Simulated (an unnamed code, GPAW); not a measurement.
# CuCl (110), 5 units in an electric field, part 2 of 3

Aim: the dipole that a field along the normal induces in CuCl (110), 5 units.

GPAW 26.7.0 and the unnamed code; unnamed-code plane waves; layer without images along its normal, relaxation of atoms and in-plane cell; PAW set soft_1 (the session's first sound run).

So far. Step 2 (Relaxing the atoms): The relaxation lowered the energy of the cell by 0.897 eV.

**3. The slab's potential**

With the geometry fixed, the planar mean of the potential gives the vacuum level on each side.

This step: GPAW, PAW setups; slab in vacuum (GPAW 26.7.0).

The cell differs from the one that the last finished run ended in (c 39.102 → 26.370 Å).

The input, run.py:

```python
import json
import numpy as np
from ase import Atoms
from gpaw import GPAW, PW

slab = Atoms(
    ['Cu', 'Cl', 'Cu', 'Cl', 'Cu', 'Cl', 'Cu', 'Cl', 'Cu', 'Cl'],
    positions=[
        [1.88943, 3.13759, 10.01781],
        [-0.00000, 3.91278, 9.00000],
        [0.00000, -0.39183, 11.04955],
        [1.88943, 1.22367, 11.24632],
        [1.88943, 2.51737, 13.18519],
        [0.00000, 3.92625, 13.18519],
        [0.00000, -0.39183, 15.32084],
        [1.88943, 1.22367, 15.12407],
        [1.88943, 3.13759, 16.35258],
        [-0.00000, 3.91278, 17.37039]],
    cell=[[3.77886, 0.0, 0.0], [0.0, 5.22542, 0.0], [0.0, 0.0, 26.3704]],
    pbc=[True, True, False])

slab.calc = GPAW(mode=PW(400), xc='PBE', kpts={'size': (7, 5, 1), 'gamma': True},
                 occupations={'name': 'fermi-dirac', 'width': 0.05}, nbands='160%',
                 convergence={'density': 1e-05}, maxiter=200,
                 poissonsolver={'dipolelayer': 'xy'},
                 symmetry={'tolerance': 1e-3}, txt='slab.txt')
result = {}
energy = slab.get_potential_energy()
fermi = slab.calc.get_fermi_level()
v = slab.calc.get_electrostatic_potential().mean((0, 1)) - fermi
n = slab.calc.get_pseudo_density().mean((0, 1))
L = slab.cell[2, 2]
z = np.arange(len(v)) * L / len(v)
low, high = slab.positions[:, 2].min(), slab.positions[:, 2].max()
below, above = np.interp([low - 6.8, high + 6.8], z, v)
slopes = [np.interp(x, z, np.gradient(v, z)) for x in (low - 6.8, high + 6.8)]
eps = np.array([[slab.calc.get_eigenvalues(k, s) for k in range(len(slab.calc.get_ibz_k_points()))]
                for s in range(slab.calc.get_number_of_spins())]) - fermi
top, bottom = eps[eps < 0].max(), eps[eps > 0].min()
dipole = slab.get_dipole_moment()[2]
print(f'energy {energy:.4f} eV, Fermi level {fermi:.4f} eV, dipole {dipole:.5f} e A')
print(f'potential 6.8 A off the faces, from the Fermi level: lower {below:.4f} eV, upper {above:.4f} eV')
print(f'slope of the potential there: lower {slopes[0]:.5f}, upper {slopes[1]:.5f} eV/A')
print(f'nearest levels on the mesh: {top:.4f} and {bottom:.4f} eV')
print('magnetic moment', round(slab.get_magnetic_moment(), 3))
result.update(energy=energy, fermi=fermi, dipole=dipole, below=below, above=above, slopes=slopes, edges=[top, bottom],
              z=z.tolist(), v=v.tolist(), n=n.tolist(), positions=slab.positions.tolist(),
              forces=slab.get_forces(apply_constraint=False).tolist(), moments=slab.get_magnetic_moments().tolist())
json.dump(result, open('result.json', 'w'))
```

Command:

```console
> OMP_NUM_THREADS=1 OPENBLAS_NUM_THREADS=1 python run.py
```

Output:

```text
energy -30.5038 eV, Fermi level -1.1324 eV, dipole -0.00030 e A
potential 6.8 A off the faces, from the Fermi level: lower 4.6248 eV, upper 4.6280 eV
slope of the potential there: lower -0.00005, upper 0.00005 eV/A
nearest levels on the mesh: -0.5913 and 0.5468 eV
magnetic moment 0.0
```

This step gave:

| Quantity | Value |
| --- | --- |
| dipole along the normal | -2.97e-4 e·Å |
| levels nearest the Fermi level on the mesh | -0.5913, 0.5468 eV from the Fermi level |
| upper work function | 4.628 eV |
| lower work function | 4.625 eV |
| upper ionisation energy | 5.219 eV |

The electrostatic potential energy of an electron (without an applied field's), less the Fermi level, planar mean oscillates, so the rows of the table below give means over windows of 2.64 Å about each position, cut where the curve ends. Its maxima inside the range that stand out by 2 % of the span (Å: eV): 9.6: -2.82, 10.3: -3.83, 12.2: 1.03, 14.1: 1.03, 16.0: -3.82, 16.8: -2.81. Its minima: 9.1: -6.76, 10.0: -4.23, 11.2: -13.0, 13.2: -13.1, 15.2: -13.0, 16.3: -4.23, 17.3: -6.76.

Electrostatic potential energy of an electron (without an applied field's), less the Fermi level, planar mean against z; means over each step:

z (Å), electrostatic potential energy of an electron (without an applied field's), less the Fermi level, planar mean (eV) and a bar from the least value:
```
     1.32        4.6 ##############################
     3.96        4.6 ##############################
     6.60        4.6 ##############################
     9.24       -2.5 #########
    11.88       -5.7 
    14.52       -5.6 
    17.16       -2.4 ##########
    19.80        4.6 ##############################
    22.44        4.6 ##############################
    25.08        4.6 ##############################
```

The pseudo valence density, planar mean oscillates, so the rows of the table below give means over windows of 1 Å about each position, cut where the curve ends. Its maxima inside the range that stand out by 2 % of the span (Å: e/Å³): 9.9: 0.752, 11.0: 0.945, 13.1: 0.871, 15.4: 0.945, 16.5: 0.752. Its minima: 10.5: 0.442, 12.2: 0.174, 14.1: 0.174, 15.8: 0.442.

Table of pseudo valence density, planar mean by z; means over each step:

| z (Å) | pseudo valence density, planar mean (e/Å³) |
| --- | --- |
| 5 | 4.3e-6 |
| 6 | 9.9e-5 |
| 7 | 0.00288 |
| 8 | 0.0720 |
| 9 | 0.269 |
| 10 | 0.587 |
| 11 | 0.699 |
| 12 | 0.259 |
| 13 | 0.634 |
| 14 | 0.275 |
| 15 | 0.599 |
| 16 | 0.625 |
| 17 | 0.375 |
| 18 | 0.149 |
| 19 | 0.0102 |
| 20 | 3.4e-4 |
| 21 | 1.3e-5 |

Force by atom:

| atom | x (eV/Å) | y (eV/Å) | z (eV/Å) | size |
| --- | --- | --- | --- | --- |
| Cu1 | 0.000 | -0.008 | 0.015 | 0.017 |
| Cl2 | 0.000 | 0.017 | -0.133 | 0.134 |
| Cu3 | 0.000 | 0.038 | 0.021 | 0.044 |
| Cl4 | 0.000 | -0.054 | -0.001 | 0.054 |
| Cu5 | 0.000 | 0.001 | 0.000 | 0.001 |
| Cl6 | 0.000 | 0.015 | 0.000 | 0.015 |
| Cu7 | 0.000 | 0.038 | -0.021 | 0.044 |
| Cl8 | 0.000 | -0.054 | 0.001 | 0.054 |
| Cu9 | 0.000 | -0.008 | -0.015 | 0.017 |
| Cl10 | 0.000 | 0.017 | 0.133 | 0.134 |

The layer is gapped, so the Fermi level lies somewhere inside the gap, set by smearing and numerics, and these work functions are no property of the material; the band edges below the vacuum level are. The potential is flat to 4.6e-5 eV/Å where it is read, so the vacuum is wide enough. The geometry is the other program's minimum; here the largest force on a free atom is 0.13 eV/Å.

**4. In a field**

A uniform field along the normal polarises the slab; the atoms stay fixed, so this is the electronic response alone.

Changes to run.py since step 3:

```diff
@@ -4,2 +4,3 @@
 from gpaw import GPAW, PW
+from gpaw.external import ConstantElectricField
 
@@ -25,2 +26,3 @@
                  poissonsolver={'dipolelayer': 'xy'},
+                 external=ConstantElectricField(-0.2, [0, 0, 1]),
                  symmetry={'tolerance': 1e-3}, txt='slab.txt')
```

Output:

```text
energy -30.5215 eV, Fermi level -1.1049 eV, dipole -0.17727 e A
potential 6.8 A off the faces, from the Fermi level: lower 3.7874 eV, upper 5.4122 eV
slope of the potential there: lower -0.00002, upper 0.00007 eV/A
nearest levels on the mesh: -0.5340 and 0.5093 eV
magnetic moment 0.0
```

Numbers from this step:

```
dipole along the normal                                         : -0.1773 e·Å
levels nearest the Fermi level on the mesh                      : -0.5340, 0.5093 eV from the Fermi level
potential below the slab, the applied field's own ramp left out : 3.787 eV from the Fermi level
potential above the slab, the applied field's own ramp left out : 5.412 eV from the Fermi level
```

The electrostatic potential energy of an electron (without an applied field's), less the Fermi level, planar mean oscillates, so the rows of the table below give means over windows of 2.53 Å about each position, cut where the curve ends. Its maxima inside the range that stand out by 2 % of the span (Å: eV): 9.6: -3.43, 10.3: -4.32, 12.2: 0.846, 14.2: 1.18, 16.8: -2.25, 24.4: 5.41. Its minima: 9.1: -7.45, 10.0: -4.78, 11.2: -13.4, 13.2: -13.1, 15.2: -12.7, 17.3: -6.12.

Electrostatic potential energy of an electron (without an applied field's), less the Fermi level, planar mean against z; means over each step:

z (Å), electrostatic potential energy of an electron (without an applied field's), less the Fermi level, planar mean (eV) and a bar from the least value:
```
     1.26        3.8 ##########################
     3.79        3.8 #########################
     6.33        3.8 #########################
     8.86       -2.1 #########
    11.39       -5.1 #
    13.92       -5.4 
    16.45       -4.9 #
    18.98        4.5 ############################
    21.51        5.4 ##############################
    24.04        5.4 ##############################
```

Force by atom:

| atom | x (eV/Å) | y (eV/Å) | z (eV/Å) | size |
| --- | --- | --- | --- | --- |
| Cu1 | 0.000 | 0.006 | -0.020 | 0.021 |
| Cl2 | 0.000 | 0.016 | -0.089 | 0.090 |
| Cu3 | 0.000 | 0.039 | -0.025 | 0.046 |
| Cl4 | 0.000 | -0.055 | 0.032 | 0.064 |
| Cu5 | 0.000 | 0.001 | -0.033 | 0.033 |
| Cl6 | 0.000 | 0.016 | 0.049 | 0.052 |
| Cu7 | 0.000 | 0.038 | -0.068 | 0.078 |
| Cl8 | 0.000 | -0.056 | 0.037 | 0.067 |
| Cu9 | 0.000 | -0.022 | -0.050 | 0.054 |
| Cl10 | 0.000 | 0.018 | 0.179 | 0.180 |

The dipole is now -0.177 e Å, against -3.0e-4 in the run without a field.

**5. Field on**

Changes to run.py since step 4:

```diff
@@ -26,3 +26,3 @@
                  poissonsolver={'dipolelayer': 'xy'},
-                 external=ConstantElectricField(-0.2, [0, 0, 1]),
+                 external=ConstantElectricField(-0.1, [0, 0, 1]),
                  symmetry={'tolerance': 1e-3}, txt='slab.txt')
```

Output:

```text
energy -30.5082 eV, Fermi level -1.1229 eV, dipole -0.08848 e A
potential 6.8 A off the faces, from the Fermi level: lower 4.2116 eV, upper 5.0226 eV
slope of the potential there: lower -0.00003, upper 0.00006 eV/A
nearest levels on the mesh: -0.5642 and 0.5347 eV
magnetic moment 0.0
```

Numbers from this step:

```yaml
dipole_along_the_normal: -0.08848 e·Å
levels_nearest_the_fermi_level_on_the_mesh: -0.5642, 0.5347 eV from the Fermi level
potential_below_the_slab_the_applied_field_s_own_ramp_left_out: 4.212 eV from the Fermi level
potential_above_the_slab_the_applied_field_s_own_ramp_left_out: 5.023 eV from the Fermi level
```

The electrostatic potential energy of an electron (without an applied field's), less the Fermi level, planar mean by z:

| z (Å) | electrostatic potential energy of an electron (without an applied field's), less the Fermi level, planar mean (eV) |
| --- | --- |
| 0.0 | 4.62 |
| 0.5 | 4.21 |
| 1.0 | 4.21 |
| 1.5 | 4.21 |
| 2.0 | 4.21 |
| 2.5 | 4.21 |
| 3.0 | 4.21 |
| 3.5 | 4.21 |
| 4.0 | 4.21 |
| 4.5 | 4.21 |
| 5.0 | 4.21 |
| 5.5 | 4.21 |
| 6.0 | 4.21 |
| 6.5 | 4.21 |
| 7.0 | 4.18 |
| 7.5 | 4.07 |
| 8.0 | 3.43 |
| 8.5 | 0.0369 |
| 9.0 | -7.04 |
| 9.5 | -3.27 |
| 10.0 | -4.45 |
| 10.5 | -4.36 |
| 11.0 | -11.4 |
| 11.5 | -7.88 |
| 12.0 | 0.392 |
| 12.5 | -0.705 |
| 13.0 | -10.8 |
| 13.5 | -7.64 |
| 14.0 | 0.539 |
| 14.5 | -0.521 |
| 15.0 | -10.7 |
| 15.5 | -8.68 |
| 16.0 | -3.62 |
| 16.5 | -3.52 |
| 17.0 | -3.50 |
| 17.5 | -5.31 |
| 18.0 | 2.21 |
| 18.5 | 4.49 |
| 19.0 | 4.92 |
| 19.5 | 5.00 |
| 20.0 | 5.02 |
| 20.5 | 5.02 |
| 21.0 | 5.02 |
| 21.5 | 5.02 |
| 22.0 | 5.02 |
| 22.5 | 5.02 |
| 23.0 | 5.02 |
| 23.5 | 5.02 |
| 24.0 | 5.02 |
| 24.5 | 5.02 |
| 25.0 | 5.02 |
| 25.5 | 5.02 |
| 26.0 | 4.99 |

Force by atom:

```csv
atom,x (eV/Å),y (eV/Å),z (eV/Å),size
Cu1,0.000,-0.001,-0.003,0.003
Cl2,0.000,0.016,-0.111,0.112
Cu3,0.000,0.039,-0.002,0.039
Cl4,0.000,-0.053,0.013,0.055
Cu5,0.000,0.001,-0.017,0.017
Cl6,0.000,0.015,0.022,0.026
Cu7,0.000,0.039,-0.045,0.059
Cl8,0.000,-0.055,0.017,0.057
Cu9,0.000,-0.015,-0.033,0.036
Cl10,0.000,0.017,0.157,0.158
```

The dipole is now -0.0885 e Å, against -3.0e-4 in the run without a field.

**6. Field on**

Changes to run.py since step 5:

```diff
@@ -26,3 +26,3 @@
                  poissonsolver={'dipolelayer': 'xy'},
-                 external=ConstantElectricField(-0.1, [0, 0, 1]),
+                 external=ConstantElectricField(-0.05, [0, 0, 1]),
                  symmetry={'tolerance': 1e-3}, txt='slab.txt')
```

Output:

```text
energy -30.5049 eV, Fermi level -1.1298 eV, dipole -0.04421 e A
potential 6.8 A off the faces, from the Fermi level: lower 4.4211 eV, upper 4.8264 eV
slope of the potential there: lower -0.00004, upper 0.00005 eV/A
nearest levels on the mesh: -0.5804 and 0.5435 eV
magnetic moment 0.0
```

The electrostatic potential energy of an electron (without an applied field's), less the Fermi level, planar mean oscillates, so the rows of the table below give means over windows of 2.53 Å about each position, cut where the curve ends. Its maxima inside the range that stand out by 2 % of the span (Å: eV): 9.6: -2.96, 10.3: -3.94, 12.2: 0.991, 14.2: 1.07, 16.0: -3.71, 16.8: -2.67. Its minima: 9.1: -6.93, 10.0: -4.36, 11.2: -13.1, 13.2: -13.1, 15.2: -12.9, 16.3: -4.10, 17.3: -6.59.

Table of electrostatic potential energy of an electron (without an applied field's), less the Fermi level, planar mean by z; means over each step:

```csv
z (Å),"electrostatic potential energy of an electron (without an applied field's), less the Fermi level, planar mean (eV)"
1.26,4.44
3.79,4.42
6.33,4.40
8.86,-1.54
11.39,-4.85
13.92,-5.44
16.45,-5.29
18.98,3.97
21.51,4.83
24.04,4.83
```

**7. Field on**

Changes to run.py since step 6:

```diff
@@ -26,3 +26,3 @@
                  poissonsolver={'dipolelayer': 'xy'},
-                 external=ConstantElectricField(-0.05, [0, 0, 1]),
+                 external=ConstantElectricField(0.05, [0, 0, 1]),
                  symmetry={'tolerance': 1e-3}, txt='slab.txt')
```

Output:

```text
energy -30.5049 eV, Fermi level -1.1298 eV, dipole 0.04421 e A
potential 6.8 A off the faces, from the Fermi level: lower 4.8264 eV, upper 4.4211 eV
slope of the potential there: lower -0.00005, upper 0.00004 eV/A
nearest levels on the mesh: -0.5804 and 0.5435 eV
magnetic moment 0.0
```

The electrostatic potential energy of an electron (without an applied field's), less the Fermi level, planar mean oscillates, so the rows of the table below give means over windows of 2.53 Å about each position, cut where the curve ends. Its maxima inside the range that stand out by 2 % of the span (Å: eV): 9.6: -2.67, 10.3: -3.71, 12.1: 1.07, 14.1: 0.991, 16.0: -3.94, 16.8: -2.96. Its minima: 9.1: -6.59, 10.0: -4.10, 11.2: -12.9, 13.2: -13.1, 15.2: -13.1, 16.3: -4.36, 17.3: -6.93.

Table of electrostatic potential energy of an electron (without an applied field's), less the Fermi level, planar mean by z; means over each step:

```csv
z (Å),"electrostatic potential energy of an electron (without an applied field's), less the Fermi level, planar mean (eV)"
1.26,4.81
3.79,4.83
6.33,4.80
8.86,-1.20
11.39,-4.71
13.92,-5.50
16.45,-5.56
18.98,3.58
21.51,4.42
24.04,4.42
```

**8. Field on**

Changes to run.py since step 7:

```diff
@@ -26,3 +26,3 @@
                  poissonsolver={'dipolelayer': 'xy'},
-                 external=ConstantElectricField(0.05, [0, 0, 1]),
+                 external=ConstantElectricField(0.1, [0, 0, 1]),
                  symmetry={'tolerance': 1e-3}, txt='slab.txt')
```

Output:

```text
energy -30.5082 eV, Fermi level -1.1229 eV, dipole 0.08848 e A
potential 6.8 A off the faces, from the Fermi level: lower 5.0226 eV, upper 4.2116 eV
slope of the potential there: lower -0.00006, upper 0.00003 eV/A
nearest levels on the mesh: -0.5642 and 0.5347 eV
magnetic moment 0.0
```

Table of electrostatic potential energy of an electron (without an applied field's), less the Fermi level, planar mean by z:

z (Å), electrostatic potential energy of an electron (without an applied field's), less the Fermi level, planar mean (eV) and a bar from the least value:
```
      0.0        4.6 #############################
      0.5        5.0 ##############################
      1.0        5.0 ##############################
      1.5        5.0 ##############################
      2.0        5.0 ##############################
      2.5        5.0 ##############################
      3.0        5.0 ##############################
      3.5        5.0 ##############################
      4.0        5.0 ##############################
      4.5        5.0 ##############################
      5.0        5.0 ##############################
      5.5        5.0 ##############################
      6.0        5.0 ##############################
      6.5        5.0 ##############################
      7.0        5.0 ##############################
      7.5        4.9 ##############################
      8.0        4.2 ############################
      8.5        0.8 ######################
      9.0       -6.4 #########
      9.5       -2.7 ################
     10.0       -3.9 #############
     10.5       -3.9 #############
     11.0      -11.0 
     11.5       -7.6 ######
     12.0        0.6 ######################
     12.5       -0.6 ####################
     13.0      -10.7 #
     13.5       -7.7 ######
     14.0        0.4 #####################
     14.5       -0.7 ###################
     15.0      -11.0 
     15.5       -9.1 ####
     16.0       -4.1 #############
     16.5       -4.1 #############
     17.0       -4.1 #############
     17.5       -6.0 #########
     18.0        1.5 #######################
     18.5        3.7 ############################
     19.0        4.1 ############################
     19.5        4.2 ############################
     20.0        4.2 ############################
     20.5        4.2 ############################
     21.0        4.2 ############################
     21.5        4.2 ############################
     22.0        4.2 ############################
     22.5        4.2 ############################
     23.0        4.2 ############################
     23.5        4.2 ############################
     24.0        4.2 ############################
     24.5        4.2 ############################
     25.0        4.2 ############################
     25.5        4.2 ############################
     26.0        4.2 #############################
```

The dipole is now 0.0885 e Å, against -3.0e-4 in the run without a field.

[end of part 2 of 3]

[Logs are printed without paths, hosts, clocks, repeated set-up lines and the standing remarks that a program may print on its own settings, such as how far it seeks lower states.]

[Hosts, paths, dates, database ids (printed as entryN), source tags and the programs' standing remarks are cut or masked in the printed files.]
